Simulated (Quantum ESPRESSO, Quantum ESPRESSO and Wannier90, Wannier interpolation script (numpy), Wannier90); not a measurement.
## 1T OsBr2 monolayer: spin Hall conductivity from Wannier functions

How well does 1T OsBr2 monolayer turn a charge current into a spin current?

Calculated with Quantum ESPRESSO and Wannier90; PBE, plane waves, spinors with spin–orbit coupling; Wannier interpolation.

### Step 1. The starting structure

The cell holds 3 atoms: 1 Os and 2 Br. Its edges and angles: a = 3.622 Å, b = 3.622 Å, c = 16.050 Å, α = 90.0°, β = 90.0°, γ = 120.0°. own sheet built from covalent radii, 13 A of vacuum; start for a relaxation. Vacuum lies along c.

 

### Step 2. Coarse relaxation

The built sheet is only a guess, so atoms and in-plane cell are relaxed first, cheaply: no spin–orbit coupling and a coarse mesh. The height of the cell is held.

relax.in reads:

```
&control
  calculation = 'vc-relax', prefix = 'w', outdir = './tmp', pseudo_dir = './pseudo', forc_conv_thr = 2e-03, etot_conv_thr = 1e-5, nstep = 45
/
&system
  ibrav = 0, nat = 3, ntyp = 2
  ecutwfc = 67
  occupations = 'smearing', smearing = 'fd', degauss = 0.003675
  nspin = 2
  starting_magnetization(1) = 0.188
/
&electrons
  conv_thr = 1e-09, mixing_beta = 0.4, electron_maxstep = 100
/
&ions
/
&cell
  cell_dofree = '2Dxy', press_conv_thr = 2.0
/
CELL_PARAMETERS angstrom
 3.6220800000 0.0000000000 0.0000000000
 -1.8110400000 3.1368130000 0.0000000000
 0.0000000000 0.0000000000 16.0500000000
ATOMIC_SPECIES
 Os 1.0 Os.upf
 Br 1.0 Br.upf
ATOMIC_POSITIONS crystal
 Os 0.0000000000 0.0000000000 0.5000000000
 Br 0.3333333300 0.6666666700 0.5949097900
 Br 0.6666666700 0.3333333300 0.4050902100
K_POINTS automatic
 5 5 1 0 0 0
```

The run is started by

```sh
OMP_NUM_THREADS=1 mpirun -n 4 pw.x -nk 4 -in relax.in > relax.out
```

Log:

```text
[excerpt: banner, timings and solver notes left out]
Program PWSCF v.7.5 starts
     bravais-lattice index     =            0
     lattice parameter (alat)  =       6.8447  a.u.
     unit-cell volume          =    1230.6040 (a.u.)^3
     number of atoms/cell      =            3
     number of atomic types    =            2
     number of electrons       =        30.00
     number of Kohn-Sham states=           19
[...]
Called by *egterg:
     Called by h_psi:
                                        0.00s GPU  (    1536 calls)
     General routines
     Parallel routines
=------------------------------------------------------------------------------=
   JOB DONE.
=------------------------------------------------------------------------------=
=------------------------------------------------------------------------------=
   JOB DONE.
=------------------------------------------------------------------------------=
[key lines of the parts left out:]
!    total energy              =    -265.23157739 Ry
total magnetization       =     0.00 Bohr mag/cell
the Fermi energy is     1.0809 ev
convergence has been achieved in  14 iterations
```

Run time: 3 min. Hardware: 4 MPI ranks of Arm Neoverse V1, shared host; 12 min of CPU time.

Over 12 geometries the lattice constant goes from 3.622 to 3.818 Å and the thickness between the outer atoms from 3.05 to 2.53 Å; the total force ends at 3.0e-4 eV/Å.

### Step 3. Relaxation

A finer mesh and a tighter force limit carry the relaxation on; a new start also renews the basis for the changed cell.

relax.in reads:

```
&control
  calculation = 'vc-relax', prefix = 'w', outdir = './tmp', pseudo_dir = './pseudo', forc_conv_thr = 4e-04, etot_conv_thr = 1e-5, nstep = 45
/
&system
  ibrav = 0, nat = 3, ntyp = 2
  ecutwfc = 67
  occupations = 'smearing', smearing = 'fd', degauss = 0.003675
  nspin = 2
  starting_magnetization(1) = 0.188
/
&electrons
  conv_thr = 1e-09, mixing_beta = 0.4, electron_maxstep = 100
/
&ions
/
&cell
  cell_dofree = '2Dxy', press_conv_thr = 0.5
/
CELL_PARAMETERS angstrom
 3.8180061617 0.0000000000 0.0000000000
 -1.9090030808 3.3064903278 0.0000000000
 0.0000000000 0.0000000000 16.0500000000
ATOMIC_SPECIES
 Os 1.0 Os.upf
 Br 1.0 Br.upf
ATOMIC_POSITIONS crystal
 Os 0.0000000000 -0.0000000000 0.5000000000
 Br 0.3333333333 0.6666666667 0.5787587361
 Br 0.6666666667 0.3333333333 0.4212412639
K_POINTS automatic
 7 7 1 0 0 0
```

Log:

```text
[excerpt: banner, timings and solver notes left out]
[banner, memory and clock lines left out]
     bravais-lattice index     =            0
     lattice parameter (alat)  =       7.2150  a.u.
     unit-cell volume          =    1367.3369 (a.u.)^3
     number of atoms/cell      =            3
     number of atomic types    =            2
     number of electrons       =        30.00
[...]
-0.00000075   0.00000000   0.00000000           -0.11        0.00        0.00
   0.00000000  -0.00000075   0.00000000            0.00       -0.11        0.00
   0.00000000   0.00000000  -0.00000335            0.00        0.00       -0.49
     XML data file, charge density, pseudopotentials, collected wavefunctions
                                        0.00s GPU  (    1462 calls)
                                        0.00s GPU  (    1462 calls)
[key lines of the parts left out:]
!    total energy              =    -265.23151367 Ry
total magnetization       =    -0.00 Bohr mag/cell
the Fermi energy is     1.0617 ev
convergence has been achieved in  14 iterations
```

It took 3 min on 4 MPI ranks; 12 min of CPU time.

Over 9 geometries the lattice constant goes from 3.818 to 3.827 Å and the thickness between the outer atoms from 2.53 to 2.52 Å; the total force ends at 0.010 eV/Å.

### Step 4. The state with spin–orbit coupling

Without spin–orbit coupling the anomalous Hall conductivity of a collinear magnet vanishes, so the run uses two-component states. It also sets the energy scale for the windows of the Wannier step. With the coupling on, the direction of the moments lowers the symmetry and decides which components may be finite.

Starting order: parallel moments, majority spin along (0.00, 0.00, 1.00).

scf.in reads:

```
&control
  calculation = 'scf', prefix = 'w', outdir = './tmp', pseudo_dir = './pseudo'
/
&system
  ibrav = 0, nat = 3, ntyp = 2
  ecutwfc = 63
  occupations = 'smearing', smearing = 'fd', degauss = 0.003675
  nbnd = 39
  noncolin = .true., lspinorb = .true.
  starting_magnetization(1) = 0.188, angle1(1) = 0.0000, angle2(1) = 0.0000
/
&electrons
  conv_thr = 1e-09, mixing_beta = 0.4, mixing_mode = 'local-TF', electron_maxstep = 100
/
CELL_PARAMETERS angstrom
 3.82660193 0.00000000 0.00000000
 -1.91330096 3.31393448 0.00000000
 0.00000000 0.00000000 16.05000000
ATOMIC_SPECIES
 Os 1.0 Os.upf
 Br 1.0 Br.upf
ATOMIC_POSITIONS crystal
 Os 0.00000000 0.00000000 0.50000000
 Br 0.33333333 0.66666667 0.57855284
 Br 0.66666667 0.33333333 0.42144716
K_POINTS automatic
 8 8 1 0 0 0
```

The run is started by

```sh
OMP_NUM_THREADS=1 mpirun -n 4 pw.x -nk 4 -in scf.in > scf.out
```

Log:

```text
[excerpt: banner, timings and solver notes left out]
[banner, memory and clock lines left out]
     bravais-lattice index     =            0
     lattice parameter (alat)  =       7.2312  a.u.
     unit-cell volume          =    1373.5006 (a.u.)^3
     number of atoms/cell      =            3
     number of atomic types    =            2
     number of electrons       =        30.00
     number of Kohn-Sham states=           39
     kinetic-energy cutoff     =      63.0000  Ry
     charge density cutoff     =     252.0000  Ry
     scf convergence threshold =      1.0E-09
     mixing beta               =       0.4000
     number of iterations used =            8  local-TF  mixing
     Exchange-correlation= PBE
                           (   1   4   3   4   0   0   0)
     Noncollinear calculation with spin-orbit
     celldm(1)=   7.231230  celldm(2)=   0.000000  celldm(3)=   0.000000
     celldm(4)=   0.000000  celldm(5)=   0.000000  celldm(6)=   0.000000
     crystal axes: (cart. coord. in units of alat)
               a(1) = (   1.000000   0.000000   0.000000 )
               a(2) = (  -0.500000   0.866025   0.000000 )
               a(3) = (   0.000000   0.000000   4.194322 )
     reciprocal axes: (cart. coord. in units 2 pi/alat)
               b(1) = (  1.000000  0.577350 -0.000000 )
               b(2) = (  0.000000  1.154701  0.000000 )
               b(3) = (  0.000000 -0.000000  0.238418 )
     PseudoPot. # 1 for Os read from file:
     ./pseudo/Os.upf
     Pseudo is Norm-conserving + core correction, Zval = 16.0
     Generated using ONCVPSP code by D. R. Hamann
     PseudoPot. # 2 for Br read from file:
     ./pseudo/Br.upf
     Pseudo is Norm-conserving + core correction, Zval =  7.0
     Generated using ONCVPSP code by D. R. Hamann
     atomic species   valence    mass     pseudopotential
     Os               16.00     1.00000     Os( 1.00)
     Br                7.00     1.00000     Br( 1.00)
     12 Sym. Ops., with inversion, found
   Cartesian axes
     site n.     atom                  positions (alat units)
         1        Os     tau(   1) = (   0.0000000   0.0000000   2.0971609  )
         2        Br     tau(   2) = (  -0.0000000   0.5773503   2.4266368  )
         3        Br     tau(   3) = (   0.5000000   0.2886751   1.7676850  )
     number of k points=    10  Fermi-Dirac smearing, width (Ry)=  0.0037
                       cart. coord. in units 2pi/alat
        k(    1) = (   0.0000000   0.0000000   0.0000000), wk =   0.0156250
[... cut ...]
    -0.9843  -0.9842  -0.3662  -0.3661   0.0619   0.0621   2.5082   2.5082
     2.6623   2.6624   4.4996   4.4996   5.1390   5.1392   6.8346
          k = 0.1250 0.2165 0.0000 ( 11573 PWs)   bands (ev):
   -84.6463 -84.6461 -53.0880 -53.0879 -41.0119 -41.0117 -40.9167 -40.9166
   -16.7005 -16.7005 -15.8708 -15.8708  -5.9226  -5.9225  -5.7618  -5.7617
    -5.3647  -5.3646  -4.3803  -4.3802  -3.6821  -3.6821  -2.6236  -2.6236
    -0.6944  -0.6943  -0.4416  -0.4415   0.5069   0.5069   1.7710   1.7710
     2.1294   2.1294   4.4365   4.4367   5.0368   5.0369   5.3785
          k = 0.1250 0.3608 0.0000 ( 11613 PWs)   bands (ev):
   -84.6462 -84.6460 -53.0891 -53.0891 -41.0198 -41.0197 -40.9176 -40.9175
   -16.3988 -16.3988 -15.9249 -15.9249  -6.2649  -6.2648  -5.7373  -5.7372
    -5.2140  -5.2139  -4.5946  -4.5946  -4.1543  -4.1542  -2.9425  -2.9425
    -0.6758  -0.6757  -0.2547  -0.2546   0.3676   0.3677   1.9011   1.9011
     2.1498   2.1499   4.9637   4.9638   5.4693   5.4697   5.7805
          k = 0.1250 0.5052 0.0000 ( 11609 PWs)   bands (ev):
   -84.6461 -84.6459 -53.0899 -53.0899 -41.0254 -41.0252 -40.9182 -40.9181
   -16.1374 -16.1374 -15.9934 -15.9934  -6.7828  -6.7826  -5.5979  -5.5978
    -4.9784  -4.9783  -4.5844  -4.5843  -4.2361  -4.2361  -3.4521  -3.4521
    -0.7177  -0.7177  -0.3323  -0.3322   0.1753   0.1755   2.2191   2.2191
     2.4642   2.4642   4.7529   4.7529   5.8185   5.8186   6.6700
          k = 0.2500 0.4330 0.0000 ( 11611 PWs)   bands (ev):
   -84.6461 -84.6459 -53.0899 -53.0899 -41.0252 -41.0250 -40.9184 -40.9183
   -16.1631 -16.1631 -15.9679 -15.9679  -6.4525  -6.4524  -5.7466  -5.7465
    -5.3774  -5.3774  -4.4696  -4.4695  -4.3431  -4.3431  -3.4158  -3.4158
    -0.5055  -0.5055  -0.3342  -0.3341   0.3336   0.3337   1.9242   1.9243
     2.3283   2.3283   5.3667   5.3667   5.9832   5.9832   6.5301
          k = 0.2500 0.5774 0.0000 ( 11613 PWs)   bands (ev):
   -84.6461 -84.6459 -53.0903 -53.0902 -41.0274 -41.0272 -40.9188 -40.9187
   -16.0450 -16.0449 -16.0011 -16.0011  -6.5398  -6.5397  -5.7280  -5.7280
    -5.5326  -5.5326  -4.4163  -4.4163  -4.1358  -4.1357  -3.8203  -3.8203
    -0.6524  -0.6524  -0.1747  -0.1747   0.3489   0.3490   2.0486   2.0486
     2.2790   2.2790   5.3532   5.3532   6.7382   6.7383   7.1316
     the Fermi energy is     1.1132 ev
!    total energy              =    -265.61004185 Ry
     estimated scf accuracy    <          3.4E-10 Ry
     smearing contrib. (-TS)   =      -0.00000024 Ry
     internal energy E=F+TS    =    -265.61004160 Ry
     The total energy is F=E-TS. E is the sum of the following terms:
     one-electron contribution =    -846.61166287 Ry
     hartree contribution      =     424.16227006 Ry
     xc contribution           =     -62.18685847 Ry
     ewald contribution        =     219.02620967 Ry
     total magnetization       =    -0.00    -0.00    -0.00 Bohr mag/cell
     absolute magnetization    =     0.00 Bohr mag/cell
     convergence has been achieved in  16 iterations
     XML data file, charge density, pseudopotentials, collected wavefunctions
                                        0.00s GPU  (     389 calls)
                                        0.00s GPU  (     389 calls)
```

It took 2.1 min on 4 MPI ranks; 8.6 min of CPU time.

Numbers from this step:

```
Fermi energy           : 1.113 eV
magnetization          : 0, 0, 0 μB
absolute magnetization : 0 μB
```

The spin moment in the sphere vanishes on all atoms.

The moments are lost.

### Step 5. States along a path

A path that lies mostly off the mesh serves as the test of the interpolation.

bands.in reads:

```
&control
  calculation = 'bands', prefix = 'w', outdir = './tmp', pseudo_dir = './pseudo', verbosity = 'low'
/
&system
  ibrav = 0, nat = 3, ntyp = 2
  ecutwfc = 63
  occupations = 'smearing', smearing = 'fd', degauss = 0.003675
  nbnd = 39
  noncolin = .true., lspinorb = .true.
  starting_magnetization(1) = 0.188, angle1(1) = 0.0000, angle2(1) = 0.0000
/
&electrons
  conv_thr = 1e-09, mixing_beta = 0.4, mixing_mode = 'local-TF', electron_maxstep = 100, diago_full_acc = .true.
/
CELL_PARAMETERS angstrom
 3.82660193 0.00000000 0.00000000
 -1.91330096 3.31393448 0.00000000
 0.00000000 0.00000000 16.05000000
ATOMIC_SPECIES
 Os 1.0 Os.upf
 Br 1.0 Br.upf
ATOMIC_POSITIONS crystal
 Os 0.00000000 0.00000000 0.50000000
 Br 0.33333333 0.66666667 0.57855284
 Br 0.66666667 0.33333333 0.42144716
K_POINTS crystal_b
4
 0.00000000 0.00000000 0.00000000 10
 0.50000000 0.00000000 0.00000000 10
 0.33333333 0.33333333 0.00000000 10
 0.00000000 0.00000000 0.00000000 10
```

The run is started by

```sh
OMP_NUM_THREADS=1 mpirun -n 4 pw.x -nk 4 -in bands.in > bands.out
```

Log:

```text
[excerpt: banner, timings and solver notes left out]
[banner, memory and clock lines left out]
     bravais-lattice index     =            0
     lattice parameter (alat)  =       7.2312  a.u.
     unit-cell volume          =    1373.5006 (a.u.)^3
     number of atoms/cell      =            3
     number of atomic types    =            2
     number of electrons       =        30.00
     number of Kohn-Sham states=           39
     kinetic-energy cutoff     =      63.0000  Ry
     charge density cutoff     =     252.0000  Ry
     Exchange-correlation= PBE
[...]
2.6659   2.6659   3.3132   3.3132   4.4814   4.4814   4.6177
          k = 0.0000 0.0000 0.0000 ( 11555 PWs)   bands (ev):
   -84.6461 -84.6461 -53.0865 -53.0865 -41.0029 -41.0028 -40.9154 -40.9154
   -17.0022 -17.0022 -15.8193 -15.8192  -6.0952  -6.0951  -5.5885  -5.5884
    -5.5285  -5.5285  -3.2970  -3.2970  -2.7460  -2.7459  -2.5897  -2.5896
    -1.0903  -1.0903  -0.9385  -0.9383   0.1108   0.1108   2.6200   2.6200
     2.7521   2.7521   3.2142   3.2142   4.3169   4.3169   4.4875
     XML data file, pseudopotentials, collected wavefunctions
                                        0.00s GPU  (     906 calls)
                                        0.00s GPU  (     906 calls)
```

It took 3 min on 4 MPI ranks; 12 min of CPU time.

### Step 6. Non-self-consistent run

This interface needs every point of a uniform mesh, without symmetry, and many empty states for the outer window.

nscf.in reads:

```
&control
  calculation = 'nscf', prefix = 'w', outdir = './tmp', pseudo_dir = './pseudo', verbosity = 'low'
/
&system
  ibrav = 0, nat = 3, ntyp = 2
  ecutwfc = 63
  occupations = 'smearing', smearing = 'fd', degauss = 0.003675
  nbnd = 102
  noncolin = .true., lspinorb = .true.
  starting_magnetization(1) = 0.188, angle1(1) = 0.0000, angle2(1) = 0.0000
  nosym = .true., noinv = .true.
/
&electrons
  conv_thr = 1e-09, mixing_beta = 0.4, mixing_mode = 'local-TF', electron_maxstep = 100, diago_full_acc = .true.
/
CELL_PARAMETERS angstrom
 3.82660193 0.00000000 0.00000000
 -1.91330096 3.31393448 0.00000000
 0.00000000 0.00000000 16.05000000
ATOMIC_SPECIES
 Os 1.0 Os.upf
 Br 1.0 Br.upf
ATOMIC_POSITIONS crystal
 Os 0.00000000 0.00000000 0.50000000
 Br 0.33333333 0.66666667 0.57855284
 Br 0.66666667 0.33333333 0.42144716
K_POINTS crystal
16
 0.0000000000 0.0000000000 0.0000000000 0.06250000
 0.0000000000 0.2500000000 0.0000000000 0.06250000
 0.0000000000 0.5000000000 0.0000000000 0.06250000
 ... (the rest of the uniform mesh)
```

The run is started by

```sh
OMP_NUM_THREADS=1 mpirun -n 4 pw.x -nk 4 -in nscf.in > nscf.out
```

Log:

```text
[excerpt: banner, timings and solver notes left out]
[banner, memory and clock lines left out]
     bravais-lattice index     =            0
     lattice parameter (alat)  =       7.2312  a.u.
     unit-cell volume          =    1373.5006 (a.u.)^3
     number of atoms/cell      =            3
     number of atomic types    =            2
     number of electrons       =        30.00
     number of Kohn-Sham states=          102
     kinetic-energy cutoff     =      63.0000  Ry
     charge density cutoff     =     252.0000  Ry
[...]
11.7553  11.7554  11.9736  11.9737  12.3966  12.3966  12.6060  12.6061
    13.8402  13.8403  14.0385  14.0385  14.2753  14.2753  14.5125  14.5125
    15.1709  15.1709  15.6982  15.6983  15.8838  15.8839  16.0463  16.0464
    16.4928  16.4928  16.9153  16.9154  18.0554  18.0555  18.4952  18.4952
    18.8459  18.8459  18.8887  18.8887  19.5641  19.5642
     the Fermi energy is     1.1006 ev
     (compare with:     1.1132 eV, computed in scf)
     XML data file, pseudopotentials, collected wavefunctions
                                        0.00s GPU  (     268 calls)
                                        0.00s GPU  (     268 calls)
```

Wall time 4.9 min (4 MPI ranks); 19 min of CPU time.

### Step 7. Overlaps, projections and spin matrices

Overlaps between neighbouring points give spreads and the position operator; the spin matrices serve the spin current.

pw2wan.in reads:

```
&inputpp
  outdir = './tmp', prefix = 'w', seedname = 'w'
  write_mmn = .true., write_amn = .true., write_spn = .true., spn_formatted = .true.
/
```

The run is started by

```sh
OMP_NUM_THREADS=1 mpirun -n 4 pw2wannier90.x -in pw2wan.in > pw2wannier90.out
```

Log:

```text
[excerpt: banner, timings and solver notes left out]
[banner, memory and clock lines left out]
     Reading nscf_save data
     ./tmp/w.save/
     IMPORTANT: XC functional enforced from input :
     Exchange-correlation= PBE
                           (   1   4   3   4   0   0   0)
     Any further DFT definition will be discarded
     Please, verify this is what you really want
     Reading collected, re-writing distributed wavefunctions
      Spin CASE ( non-collinear )
  Wannier mode is: standalone
  -----------------
  *** Reading nnkp
  -----------------
[...]
0.000000    0.000000    2.097161  2  1  1    1.000000
[... cut ...]
  *** Compute  A projections
  Number of local k points =       16
  AMN calculated
  ---------------
  *** Compute  M
  ---------------
  Number of local k points =       16
  MMN calculated
  ------------------
  *** Compute  Spin
  ------------------
  Number of local k points =       16
  SPIN calculated
  *** Orbital terms are not computed
  *** SHC terms are not computed
  ----------------
  *** Write bands
  ----------------
  *** Plot info is not printed
  *** Parity info is not printed
  ------------
  *** Stop pp
  ------------
     Internal routines:
     Internal routines:
```

It took 36 s on 4 MPI ranks.

[end of part 1 of 2]

[Logs and program files are shortened in this print: banners, set-up blocks, solver, clock and traceback lines can be left out without a mark of their own.]

[Logs are printed without paths, hosts, clocks, repeated set-up lines and the standing remarks that a program may print on its own settings, such as how far it seeks lower states.]

[Hosts, paths, dates, database ids (printed as entryN), source tags and the programs' standing remarks are cut or masked in the printed files.]

[Where a cell is said to come from a database of computed structures, the database is the Materials Project.]

[Lattice constants of own cells that a recipe calls measured were typed without a cited source.]
